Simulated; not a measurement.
## GeCl2 monolayer (1T), mode at q = (0.333, 0.333, 0) of 73.7i cm⁻¹, pattern of space group no. 147: energy from the parent against largest atomic shift, fitted and tested on a withheld row

System: GeCl2 monolayer (1T), mode at q = (0.333, 0.333, 0) of 73.7i cm⁻¹, pattern of space group no. 147, 3 Ge and 6 Cl in the cell. Cell as run: a = 6.565, b = 6.565, c = 29.200 Å, angles 90.0, 90.0, 60.0°, 9 atoms. From the study “GeCl2 monolayer (1T): following an unstable mode”.

Method: DFT LDA, scalar-relativistic, plane waves, PAW. Settings shared by all rows: cutoff 420 eV. Each path keeps the symmetry of its pattern, so a lower phase may lie along a pattern not tried. In a sheet or slab the interpolated bending branch near Γ is rough, since the rotational sum rule isn't imposed. The starting cell was built on a prototype and not taken from a measurement.

Computed values, one withheld:

| largest atomic shift (Å) | energy from the parent (meV/atom) |
| --- | --- |
| 0 | 0.00 |
| 0.04 | -0.38 |
| 0.08 | -1.44 |
| 0.14 | -3.75 |
| 0.22 | -5.79 |
| 0.32 | ? |
| 0.45 | 43.06 |

What energy from the parent should the row at largest atomic shift = 0.32 Å hold? Fit a suitable law to the other rows.

**Law.** Measured from the parent, where it is zero, the energy is expanded in even powers of the amplitude, as for a mode whose two signs are alike. In symbols, E = c2 u² + c4 u⁴ + c6 u⁶, with energy from the parent in meV/atom.

**Fit.** Least squares on 5 rows gives c2 = -241.798, c4 = 2612.07 and c6 = -1816.91.

| largest atomic shift (Å) | computed | fit | computed − fit |
| --- | --- | --- | --- |
| 0.04 | -0.38 | -0.380 | 0.000 |
| 0.08 | -1.44 | -1.441 | 0.001 |
| 0.14 | -3.75 | -3.749 | -0.001 |
| 0.22 | -5.79 | -5.790 | 0.000 |
| 0.45 | 43.06 | 43.060 | 0.000 |

The quadratic term is negative, so the parent is unstable along this mode; the fit's minimum lies at u = 0.221 Å, 5.79 meV/atom down.

**Prediction.** At largest atomic shift = 0.32 Å the law predicts 0.679 meV/atom. The computed value is 0.51 meV/atom, 0.169 below the prediction. The row lies between fitted rows, so this is an interpolation.

Measured cost of this study's runs, whether or not they are used above (LDA, GeCl2, cutoff 420 eV), all on 8 threads of Arm Neoverse V2, shared host:

| run | atoms | k-mesh | q-mesh | runs | wall time |
| --- | --- | --- | --- | --- | --- |
| SCF | 3 | 6×6×1 | – | 1 | 0.67 s |
| cell relaxation | 3 | 9×9×1 | – | 2 | 4.1 to 4.8 s each |
| DFPT phonons and Raman tensors | 3 | 9×9×1 | – | 1 | 4.7 min |
| DFPT phonons | 3 | 9×9×1 | 3×3×1 | 1 | 73 s |
| SCF | 9 | 6×6×1 | – | 7 | 2.7 to 3.6 s each |

[Hosts, paths, dates, database ids (printed as entryN), source tags and the programs' standing remarks are cut or masked in the printed files.]
